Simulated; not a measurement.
## The 1T-FeBrI monolayer under a gate

Aim: charge, voltage and capacitance of the 1T-FeBrI monolayer in a field-effect set-up.

Main program and level: unnamed code; plane-wave DFT, PBE-D3(BJ), built-in PAW.

## 1. Starting point

The cell holds 3 atoms: 1 I, 1 Fe and 1 Br. Its edges and angles: a = 3.576 Å, b = 3.576 Å, c = 37.047 Å, α = 90.0°, β = 90.0°, γ = 120.0°. Vacuum lies along c.

## 2. Relaxing the slab

The starting cell is a guess, so the in-plane lattice and the atoms are relaxed first, with the slab cut off from its images along the normal.

The input, input.yaml:

```yaml
crystal:
  lattice:
    - [3.575914, 0.0, 0.0]
    - [-1.787957, 3.0968323657, 0.0]
    - [0.0, 0.0, 37.0467907673]
  atoms:
    - { symbol: I, position: [0.6666666667, 0.3333333333, 0.4588791538] }
    - { symbol: Fe, position: [0.0, 0.0, 0.5043243863], spin: 4.0 }
    - { symbol: Br, position: [0.3333333333, 0.6666666667, 0.5411208462] }
  periodic: [true, true, false]
magnetization:
  spin_polarized: true
kpoints:
  mp_grid: { grid: [12, 12, 1] }
hamiltonian:
  xc: pbe
  dispersion: d3bj
scf:
  occupations: { method: fermi_dirac, width: 0.05 }
  convergence: { dr2_threshold: 1.0e-09 }
relax:
  f_tol: 0.004
  max_steps: 90
  cell: {}
output:
  write_potential: true
  write_density: true
  volumetric_format: npy
```

Command:

```sh
dft run input.yaml --threads 4 --pin off --max-ram 12288MiB --backend cpu --events-out ev --progress --plain --runs-dir out
```

Numbers of over 12 decimals in the logs are rounded to 6 here.

The log of the run:

```text
Warning: relax.cell: scf.convergence.dr2_threshold = 1e-9 eV is looser than the 1.76243804535e-10 eV advised for a relaxation that steers and ends on the stress (1e-10 eV for each atom of the cell: 3, times the square of relax.cell.stress_2d_tol = 0.05 N/m over 13.0 Å (the atoms' height at the walk's start and 5 Å past either face), 3.832e-2 GPa, over a crystal's default 0.05). What an SCF threshold leaves in a stress goes as its square root, and in the free energy as the threshold itself, and one threshold admits the most on a small cell: [figures from the program's tests cut] Set scf.convergence.dr2_threshold to 1.76243804535e-10 eV or tighter. [rest of the remark cut]
Engine: dft, aarch64-unknown-linux-gnu
Pseudopotentials: kind: paw
Pseudopotential: I, paw, valence charge 17, recommended cutoff 420 eV (normal), I.paw
Pseudopotential: Fe, paw, valence charge 16, recommended cutoff 420 eV (normal), Fe.paw
Pseudopotential: Br, paw, valence charge 7, recommended cutoff 420 eV (normal), Br.paw
Functional definition: PBE
  parameter kappa = 0.804
  parameter beta = 0.066725
  exchange = pbe_x(kappa = kappa, mu = beta*pi^2/3)
  correlation = pbe_c(beta = beta)
Crystal: 3 atoms, lattice volume = 410.256 Å³
Basis set: ecut = 420 eV, 7893 PW (Γ), exchange–correlation on 48×48×500 points (8 copies of the dense FFT grid, shifted against one another)
Bands: 27, of which v1, the nominal top of the filled ones, is band 20 counted from 1 (19 counted from 0)
Symmetry: 6 space group operations
Space group: P3m1 (ITA 156), of the structure as read, at distance tolerance 7.4e-5 Å
Magnetic group: BNS 156.49 (UNI 1279), of the structure as read, at distance tolerance 7.4e-5 Å
k-points: 19 of 144 (time reversal used)
Non-local potential: I, projectors of the file, l = 0: 2, l = 1: 2, l = 2: 2, l = 3: 2
Non-local potential: Fe, projectors of the file, l = 0: 3, l = 1: 2, l = 2: 3, l = 3: 1
Non-local potential: Br, projectors of the file, l = 0: 2, l = 1: 2, l = 2: 2
PAW form: soft (Blöchl's): semilocal exchange-correlation on the pseudo side does not see the compensation charge
PAW one-centre angular grid: I, 590 points (default); XC on 64 Gauss nodes
PAW one-centre angular grid: Fe, 590 points (default); XC on 64 Gauss nodes
PAW one-centre angular grid: Br, 110 points (default); XC on 64 Gauss nodes
Initial density: superposition of atomic densities (neutral atoms: chi_scale 0, normalization atom)
Starting moments: Σ|m| = 4 μB on 1 of 3 sites
Initial wavefunctions: pseudopotential atomic-orbital guess
Functional: x = pbe(κ = 0.804, μ = 0.219515), c = pbe(β = 0.066725)
iter 1 solved again at ethr=8.81e-4 eV; its pass at ethr=3.10e-3 eV (dr2=3.52e-1 eV) is discarded
SCF iter   1: F=—  HF=-14776.829913 eV  |F-HF|=—  |Δ(HF+E_count)|=         —  Δρ=6.29e-3 (↑4.66e-3 ↓6.29e-3)  dr2=3.57e-1  dr2_m=4.82e-2  M=3.999 μB ∫|m|=4.014 μB  β_m=0.30  ethr=8.81e-4  ⟨swp⟩=1.8  Hψ=11254  notcnv=0
Mixer restart at iter 1: flushing history
preconditioner: auto → LDOS  [metal: Δε(μ)=0.027 eV  Ē_g=10.079 eV  σ=0.050 eV  W_gap=0.14  n_scr=20 (ndim 8)  ℏωp=8.6 eV  f_vac=0.806  D(μ)=1.61/eV (n_scr^D=8)]
spin=Collinear: LDOS preconditioning applied to the charge; magnetization (m = ρ↑ − ρ↓) channel mixes plain (no charge-response kernel on spin).
SCF iter   2: F=—  HF=-14777.155532 eV  |F-HF|=—  |Δ(HF+E_count)|=   3.26e-1  Δρ=4.11e-3 (↑3.51e-3 ↓4.11e-3)  dr2=7.29e-2  dr2_m=2.95e-2  M=3.998 μB ∫|m|=4.016 μB  β_m=0.40  ethr=8.81e-4  ⟨swp⟩=5.3  Hψ=2530  notcnv=0  defer=14
SCF iter   3: F=—  HF=-14777.470950 eV  |F-HF|=—  |Δ(HF+E_count)|=         —  Δρ=4.59e-3 (↑4.59e-3 ↓3.37e-3)  dr2=3.23e-2  dr2_m=4.96e-2  M=3.902 μB ∫|m|=3.925 μB  β_m=0.40  ethr=1.82e-4  ⟨swp⟩=4.5  Hψ=2682  notcnv=0  defer=52
SCF iter   4: F=—  HF=-14777.525045 eV  |F-HF|=—  |Δ(HF+E_count)|=         —  Δρ=3.52e-3 (↑3.52e-3 ↓2.50e-3)  dr2=9.83e-3  dr2_m=3.00e-2  M=3.894 μB ∫|m|=3.920 μB  β_m=0.40  ethr=8.07e-5  ⟨swp⟩=2.7  Hψ=1678  notcnv=0  defer=54
SCF iter   5: F=—  HF=-14777.558470 eV  |F-HF|=—  |Δ(HF+E_count)|=   3.34e-2  Δρ=2.54e-3 (↑2.54e-3 ↓1.73e-3)  dr2=5.44e-3  dr2_m=1.53e-2  M=3.886 μB ∫|m|=3.916 μB  β_m=0.70  ethr=2.46e-5  ⟨swp⟩=2.6  Hψ=1670  notcnv=0  defer=54
SCF iter   6: F=—  HF=-14777.580474 eV  |F-HF|=—  |Δ(HF+E_count)|=   2.20e-2  Δρ=4.90e-4 (↑1.28e-4 ↓4.90e-4)  dr2=4.90e-4  dr2_m=2.94e-4  M=3.866 μB ∫|m|=3.901 μB  β_m=0.75  ethr=1.36e-5  ⟨swp⟩=3.2  Hψ=2226  notcnv=0  defer=54
SCF iter   7: F=—  HF=-14777.581026 eV  |F-HF|=—  |Δ(HF+E_count)|=   5.52e-4  Δρ=2.58e-4 (↑1.14e-4 ↓2.58e-4)  dr2=2.25e-4  dr2_m=7.59e-5  M=3.866 μB ∫|m|=3.901 μB  β_m=0.87  ethr=1.23e-6  ⟨swp⟩=3.4  Hψ=2393  notcnv=0  defer=56
SCF iter   8: F=—  HF=-14777.581241 eV  |F-HF|=—  |Δ(HF+E_count)|=   2.16e-4  Δρ=1.74e-4 (↑8.68e-5 ↓1.74e-4)  dr2=1.30e-4  dr2_m=3.19e-5  M=3.867 μB ∫|m|=3.902 μB  β_m=0.89  ethr=5.63e-7  ⟨swp⟩=2.7  Hψ=1963  notcnv=0  defer=56
SCF iter   9: F=—  HF=-14777.581289 eV  |F-HF|=—  |Δ(HF+E_count)|=   4.77e-5  Δρ=7.99e-5 (↑4.47e-5 ↓7.99e-5)  dr2=3.15e-5  dr2_m=6.31e-6  M=3.867 μB ∫|m|=3.903 μB  β_m=0.89  ethr=3.26e-7  ⟨swp⟩=2.9  Hψ=2181  notcnv=0  defer=56
SCF iter  10: F=—  HF=-14777.581317 eV  |F-HF|=—  |Δ(HF+E_count)|=   2.81e-5  Δρ=2.11e-5 (↑1.40e-5 ↓2.11e-5)  dr2=8.41e-6  dr2_m=5.20e-7  M=3.867 μB ∫|m|=3.902 μB  β_m=0.79  ethr=7.87e-8  ⟨swp⟩=2.9  Hψ=2132  notcnv=0  defer=56
SCF iter  11: F=—  HF=-14777.581321 eV  |F-HF|=—  |Δ(HF+E_count)|=   3.54e-6  Δρ=1.27e-5 (↑1.27e-5 ↓6.07e-6)  dr2=1.25e-6  dr2_m=1.51e-7  M=3.866 μB ∫|m|=3.902 μB  β_m=0.67  ethr=2.10e-8  ⟨swp⟩=3.7  Hψ=2326  notcnv=0  defer=56
SCF iter  12: F=—  HF=-14777.581321 eV  |F-HF|=—  |Δ(HF+E_count)|=   2.96e-7  Δρ=2.72e-6 (↑1.88e-6 ↓2.72e-6)  dr2=2.18e-8  dr2_m=1.65e-8  M=3.866 μB ∫|m|=3.902 μB  β_m=0.75  ethr=3.12e-9  ⟨swp⟩=3.3  Hψ=1985  notcnv=0  defer=56
SCF iter  13: F=—  HF=-14777.581321 eV  |F-HF|=—  |Δ(HF+E_count)|=   2.79e-7  Δρ=1.04e-6 (↑8.09e-7 ↓1.04e-6)  dr2=3.29e-9  dr2_m=2.40e-9  M=3.866 μB ∫|m|=3.902 μB  β_m=0.88  ethr=5.44e-11  ⟨swp⟩=3.4  Hψ=2269  notcnv=0  defer=56
SCF iter  14: F=—  HF=-14777.581321 eV  |F-HF|=—  |Δ(HF+E_count)|=   1.26e-8  Δρ=3.40e-7 (↑2.87e-7 ↓3.40e-7)  dr2=1.16e-9  dr2_m=8.52e-11  M=3.866 μB ∫|m|=3.902 μB  β_m=0.77  ethr=8.23e-12  ⟨swp⟩=3.1  Hψ=2192  notcnv=0  defer=56
SCF iter  15: F=-14777.581321 eV  HF=-14777.581321 eV  |F-HF|=7.93e-10  |Δ(HF+E_count)|=   1.27e-9  Δρ=8.09e-8 (↑8.09e-8 ↓7.69e-8)  dr2=3.94e-11  dr2_m=1.35e-11  M=3.866 μB ∫|m|=3.902 μB  ethr=2.50e-12  ⟨swp⟩=8.8  Hψ=7393  notcnv=0
SCF 1 converged in 15 iterations: F = -14777.581321 eV  dr2 = 3.94e-11
[...]
iter 1 solved again at ethr=1.93e-6 eV; its pass at ethr=3.10e-3 eV (dr2=7.73e-4 eV) is discarded
SCF iter   1: F=—  HF=-14778.045639 eV  |F-HF|=—  |Δ(HF+E_count)|=         —  Δρ=1.95e-5 (↑1.95e-5 ↓1.42e-5)  dr2=1.27e-7  dr2_m=8.70e-8  M=4.000 μB ∫|m|=4.029 μB  β_m=0.65  ethr=1.93e-6  ⟨swp⟩=4.7  Hψ=12517  notcnv=0
eigensolver tolerance schedule: the retry pair's looser diagonalisation over-reported the residual by 6087.98 of it (diagonalisation noise at an unbounded share of the residual, at the tolerance the schedule requests for it); recorded, not acted on — ethr = c·dr2/N_el stays at c = 1.0e-1
preconditioner: auto → LDOS  [metal: Δε(μ)=0.047 eV  Ē_g=9.236 eV  σ=0.050 eV  W_gap=0.22  n_scr=16 (ndim 8)  ℏωp=8.0 eV  f_vac=0.808  D(μ)=2.54/eV (n_scr^D=10)]
spin=Collinear: LDOS preconditioning applied to the charge; magnetization (m = ρ↑ − ρ↓) channel mixes plain (no charge-response kernel on spin).
SCF iter   2: F=—  HF=-14778.046469 eV  |F-HF|=—  |Δ(HF+E_count)|=   8.31e-4  Δρ=6.85e-6 (↑6.85e-6 ↓5.06e-6)  dr2=2.44e-8  dr2_m=1.13e-8  M=4.000 μB ∫|m|=4.029 μB  β_m=0.58  ethr=3.17e-10  ⟨swp⟩=5.6  Hψ=3753  notcnv=0
SCF iter   3: F=—  HF=-14778.046698 eV  |F-HF|=—  |Δ(HF+E_count)|=   2.29e-4  Δρ=1.68e-6 (↑1.68e-6 ↓1.25e-6)  dr2=5.53e-9  dr2_m=7.17e-10  M=4.000 μB ∫|m|=4.029 μB  β_m=0.58  ethr=6.11e-11  ⟨swp⟩=3.3  Hψ=2149  notcnv=0  defer=1
iter 4 met the thresholds in force, and the SCF goes on: an eigenvalue changes by 36.20 meV, over its tolerance of 0.06 meV (output.eigenvalues, Limitations)
SCF iter   4: F=-14778.046735 eV  HF=-14778.046733 eV  |F-HF|=2.29e-6  |Δ(HF+E_count)|=   3.46e-5  Δρ=2.32e-7 (↑2.32e-7 ↓2.08e-7)  dr2=3.80e-10  dr2_m=2.92e-11  M=4.000 μB ∫|m|=4.029 μB  β_m=0.58  ethr=2.50e-12  ⟨swp⟩=21.2  Hψ=9545  notcnv=0
iter 5 met the thresholds in force, and the SCF goes on: an eigenvalue changes by 11.70 meV, over its tolerance of 0.05 meV (output.eigenvalues, Limitations)
SCF iter   5: F=-14778.046735 eV  HF=-14778.046735 eV  |F-HF|=1.47e-7  |Δ(HF+E_count)|=   2.14e-6  Δρ=5.54e-8 (↑4.74e-8 ↓5.54e-8)  dr2=3.05e-11  dr2_m=3.12e-12  M=4.000 μB ∫|m|=4.029 μB  β_m=1.00  ethr=1.00e-12  ⟨swp⟩=12.4  Hψ=6917  notcnv=0
Mixer restart at iter 5: flushing history
iter 6 met the thresholds in force, and the SCF goes on: an eigenvalue changes by 0.06 meV, over its tolerance of 0.05 meV (output.eigenvalues, Limitations)
SCF iter   6: F=-14778.046735 eV  HF=-14778.046735 eV  |F-HF|=1.58e-10  |Δ(HF+E_count)|=   1.47e-7  Δρ=5.21e-8 (↑5.21e-8 ↓4.61e-8)  dr2=1.53e-10  dr2_m=4.23e-13  M=4.000 μB ∫|m|=4.029 μB  β_m=1.00  ethr=1.00e-12  ⟨swp⟩=10.5  Hψ=6399  notcnv=0  κ⁻¹=1.0e0(r=1)
SCF iter   7: F=-14778.046735 eV  HF=-14778.046735 eV  |F-HF|=1.20e-10  |Δ(HF+E_count)|=  2.91e-11  Δρ=3.74e-8 (↑1.47e-8 ↓3.74e-8)  dr2=7.05e-11  dr2_m=8.13e-13  M=4.000 μB ∫|m|=4.029 μB  ethr=1.00e-12  ⟨swp⟩=7.1  Hψ=5434  notcnv=0
WARN: dispersion: an atom stands within reach of a switch of its C6 between two reference coordination numbers of its element: through that C6 alone, e_disp changes by 0.025 eV or more while the distances to its neighbours run over a stretch of 0.05 Å that contains this geometry (sites counted from 0 in the run's list of atoms or, in a supercell that it derives, in that cell's: here a list of 3) — site 1 (Fe): coordination number 5.290 (about 5.05 to 5.53 with every neighbour 0.05 Å farther or nearer), switch near 5.393 between the references 1.648 (weight 1.00) and 9.138 (weight 0.00), e_disp changing by some 0.12 eV. [rest of the remark cut]
SCF 11 converged in 7 iterations: F = -14778.046735 eV  dr2 = 7.05e-11
relax step  11: F+E_penalty+E_count = -14778.04673482 eV  Δ(F+E_penalty+E_count) = -3.061e-5 eV  max|allowed force component| = 8.729e-4 eV/Å  Δτ_max = 0.0000 Å  P = +0.015 N/m  Ω = 470.046 Å³  fix = [c, alpha, beta]  reactions: c +0.000 N/m  stress off target by 1.49e-2 N/m on what of the cell is left free  SCF on the basis re-selected at this cell (its energy is not comparable with the rows above)  (7 SCF iters)
basis re-selected at this cell: Δ(F+E_penalty+E_count) = -3.061e-5 eV, ΔP = -0.001 N/m vs the last step (what re-selecting the basis moved, of the pressure what is left beyond the Pulay correction that the steps carried, after the strain that the cell walked since its last selection, with what the two solves' SCF thresholds leave and, on support functions, any second-order correction that the steps lacked; it is no m [...]
WARN: The output density's exchange-correlation potential varies sharply where the density is thin. Do not read a vacuum level from v_tot or v_xc, or from such a field of the output density. On a cell that repeats whose density bears no net charge and no dipole along the vacuum's axis use v_es (v_loc + v_h of the components); under efield.dipole_correction with no amplitude use v_es + v_field, which holds any externa [...]
SCF converged after 7 iterations
an eigenvalue changed by more than its tolerance at an iteration that met the thresholds in force, so the SCF went on 3 times, its first undamped step at iteration 5: the last check found none over its tolerance
Magnetization: 3.9999 μB (21.9999 up, 18.0001 down)
Absolute magnetization: 4.0290 μB (∫|ρ↑−ρ↓|, with the PAW one-centre terms)
Spin contamination: 0.0171 ħ² per cell (⟨S²⟩ above its minimum at these occupations)
Per-site moments (μB) at R_I (Å): [(0.179453, 1.146985), (3.427142, 1.087126), (0.144408, 1.087126)]
Free energy (F): -14778.046735 eV
Harris-Foulkes:  -14778.046735 eV  (|F-HF|=1.20e-10)
Internal energy: -14778.024917 eV  (E = F + TS)
E sigma→0 (E₀):  -14778.035826 eV
Entropy (-TS):   -0.021818 eV (-7.273 meV/atom)
Fermi energy:    -4.990376 eV
--- Per-component energies (eV) ---
  E_band       = -1260.264819
  E_kinetic    = 663.228104
  E_local      = -94130.318044  (includes V_loc(G=0)·N_el)
  E_nonlocal   = 210.084460
  E_hartree    = 46555.128712
  E_xc         = -506.074390
  E_vxc        = -378.127644  (∫ρ·V_xc dr)
  E_paw        = -8434.900225  (= ΣΔE_a)
  E_vpaw       = -735.389784  (= ΣTr[D̂ρ^β])
  E_aug_tail   = 0.000845  (compensation charges beyond the density's cutoff)
  E_ewald      = 40865.572433
  E_disp       = -0.746813  (pairwise vdW)
  E_smearing   = -0.021818  (= −TS)
  E_closure    = -0.000000  (closes the sum)
  Σ components = -14778.046735   (vs F -14778.046735, Δ=0.00e0)
--- Forces (eV/Å), atoms counted from 1 ---
  atom   1  I      0.00000000    -0.00000000    -0.00087268
  atom   2  Fe     0.00000000     0.00000000     0.00011985
  atom   3  Br     0.00000000     0.00000000     0.00075341
  max |Σ_I F_I| component: 5.78e-7 eV/Å
--- 2D stress c σ (N/m, compression-positive) ---
        0.014896       0.000000       0.000000
       -0.000000       0.014896       0.000000
        0.000000       0.000000       0.000000
  P = ½ c Tr σ = 0.0149 N/m
--- Band table (eV; the first three rows and the last of 38) ---
  k-point 0 ↑: bands = [... 16 lower, -8.0094, -7.5157, -6.7252, -6.7252, -5.3031, -5.3031, -2.1340, -0.7527, ... 3 higher]
  k-point 1 ↑: bands = [... 16 lower, -8.0339, -7.4716, -6.8970, -6.7556, -5.6317, -5.3604, -1.8720, -0.5628, ... 3 higher]
  k-point 2 ↑: bands = [... 16 lower, -8.0487, -7.4364, -7.1256, -6.8641, -6.2486, -5.4847, -1.3137, -0.3673, ... 3 higher]
  k-point 18 ↓: bands = [... 16 lower, -7.7448, -4.8532, -4.7782, -4.6269, -3.9187, -3.6104, -0.6481, 0.7735, ... 3 higher]
  the weakly bound empty levels are not read free of the cell's end (no_gap_told)
--- Relaxed structure (9 steps of the walk, 8 accepted, 2 SCFs on fresh bases) ---
  F+E_penalty+E_count = -14778.04673482 eV   max|allowed force component| = 8.729e-4 eV/Å   (the final SCF, on the basis selected at the relaxed cell)
  cell:  # Å, volume = 470.0462 Å³
    - [3.827628, 0, 0]
    - [-1.913814, 3.314823, 0]
    - [0, 0, 37.0467907673]
  atoms:
    - { symbol: I, position: [0.666667, 0.333333, 0.458152] }
    - { symbol: Fe, position: [0, 0, 0.503705] }
    - { symbol: Br, position: [0.333333, 0.666667, 0.542467] }
```

Elapsed: 2.3 min, on 4 threads of Arm Neoverse V2, shared host; peak memory 1.1 GiB; 8.6 min of CPU time.

Step by step:

```tsv
step	energy less that of the first step (eV)	largest force component (eV/Å)	volume (Å³)
1	0.0000	1.2540	410.26
2	-0.3587	0.4960	435.75
3	-0.3962	0.7170	474.89
4	-0.4509	0.1617	480.72
5	-0.4612	0.0342	472.07
6	-0.4619	0.0258	468.67
7	-0.4619	0.0306	468.92
8	-0.4619	0.0034	469.08
9*	-0.4653	0.0038	469.08
10	-0.4654	0.0009	470.05
11*	-0.4654	0.0009	470.05
```

Relaxation steps marked * repeat the geometry before them on a plane-wave basis chosen anew for their cell, so energy and pressure can jump there. Relaxation step 7 was tried and not accepted.

The run keeps the 6 symmetry operations that it works with, so distortions that break them were not tested.

```tsv
cell as run	before	after	change
a (Å)	3.576	3.828	+7.0 %
b (Å)	3.576	3.828	+7.0 %
```

The atoms that moved most (Å, along periodic axes as changes of fractional coordinates times the final cell, across vacuum about the mean position):

```tsv
atom	dx	dy	dz	length
Br3	0.000	0.000	0.050	0.050
I1	0.000	0.000	-0.027	0.027
Fe2	0.000	0.000	-0.023	0.023
```

The relaxed structure:

```
I Fe Br
1.0
     3.82763    0.00000    0.00000
    -1.91381    3.31482    0.00000
     0.00000    0.00000   37.04679
I Fe Br
1 1 1
Cartesian
  1.9138 1.1049 16.9731
  0.0000 0.0000 18.6607
  0.0000 2.2099 20.0967
```

This step gave:

```
energy at zero smearing : -14778.0358 eV
total moment            : 4.000 μB
site moments            : 0.1795, 3.427, 0.1444 μB
```

Site moment by atom:

```tsv
atom	site moment (μB)
I1	0.18
Fe2	3.43
Br3	0.14
```

The lattice constant a goes from 3.576 to 3.828 Å.

[end of part 1 of 3]

[Logs are printed without paths, hosts, clocks, repeated set-up lines and the standing remarks that a program may print on its own settings, such as how far it seeks lower states.]

[Hosts, paths, dates, database ids (printed as entryN), source tags and the programs' standing remarks are cut or masked in the printed files.]

[Maps of the electrostatic potential energy from the program leave out the sawtooth potential of an applied field or a dipole correction, so their vacuum need not be flat; planar profiles and work functions include it.]
